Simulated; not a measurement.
## (ZnSe)2(MgS)1 [001] superlattice, started as zinc blende: phonons and vibrational spectra

Symmetry: Imm2, No. 44, orthorhombic system. The conventional cell has a = 3.971 Å, b = 3.995 Å, c = 16.967 Å, α = 90.00°, β = 90.00°, γ = 90.00°. Nearest to Mg lie 2 S at 2.45 Å and 2 Se at 2.54 Å. S has 2 Zn at 2.36 Å and 2 Mg at 2.45 Å nearest. Nearest to Se lie 4 Zn at 2.44 Å. Nearest to Se lie 2 Zn at 2.44 Å and 2 Mg at 2.54 Å. Nearest to Zn lie 2 S at 2.36 Å and 2 Se at 2.44 Å. Nearest to Zn lie 4 Se at 2.44 Å. Farther neighbours and most contacts between anions are not listed.

```
Mg S Se Zn
1.0
     2.82480    2.82480    0.00000
    -2.80766    2.80766    0.00000
     2.81623    0.00857    8.48332
Mg S Se Zn
1 1 2 2
Direct
  0.66035 0.33965 0.67929
  0.07712 0.42288 0.84575
  0.41981 0.08019 0.16039
  0.75403 0.74597 0.49194
  0.00229 0.99771 0.99543
  0.33640 0.66360 0.32720
```

| Item | Value |
| --- | --- |
| method | DFT PBEsol, scalar-relativistic, plane waves, PAW |
| program | unnamed code |
| settings of one run | cutoff 420 eV, 8×8×8 k-mesh, fixed occupations |
| cost | 4 runs, 28 min in all on 8 threads of Intel Xeon Platinum 8488C (Sapphire Rapids), shared host (the runs of this entry) |
| notes | The structure was built from a prototype and need not be the compound’s stable phase. The program’s warnings: field response mesh resolution and symmetry narrowed by fft grid. With the field response the log warns that the k mesh is coarse for the force constants too, so the frequencies may not be converged. The starting cell was built on a prototype and not taken from a measurement, so the phase need not exist. With the macroscopic field of the longitudinal modes the top of the zone-centre spectrum lies at 378 cm⁻¹, against 343 cm⁻¹ without it. Averaged over orientations, the strongest Raman line at 532 nm and 300 K is at 260 cm⁻¹, among the modes without the field; their longitudinal partners can be Raman active too. The tensors are the static, non-resonant ones, while 532 nm light (2.33 eV) lies above the computed gap. These are harmonic frequencies at zero temperature: anharmonic shifts, linewidths and thermal expansion are left out. |
| space group after relaxation (within 0.01 Å) | Imm2 |
| volume per atom | 22.4 Å³ |
| gap on the k-mesh | 1.69 eV |
| highest optical mode at the zone centre (no LO-TO term) | 343 cm⁻¹ |
| top of the zone-centre spectrum with the field | 378 cm⁻¹ |
| lowest optical zone-centre mode | 62.2 cm⁻¹ |
| mean high-frequency dielectric constant | 6.07 |
| mean static dielectric constant | 8.94 |
| largest Born charge (third of the trace) | -2.14 e |
| imaginary modes at Γ (the only wavevector solved) | none |

The structure is stable against zone-centre distortions, since no mode there is imaginary; other wavevectors were not solved, so zone-boundary instabilities are untested. Without the field, the optical modes at Γ span 62 to 343 cm⁻¹.

[Logs are printed without paths, hosts, clocks, repeated set-up lines and the standing remarks that a program may print on its own settings, such as how far it seeks lower states.]

[Hosts, paths, dates, database ids (printed as entryN), source tags and the programs' standing remarks are cut or masked in the printed files.]
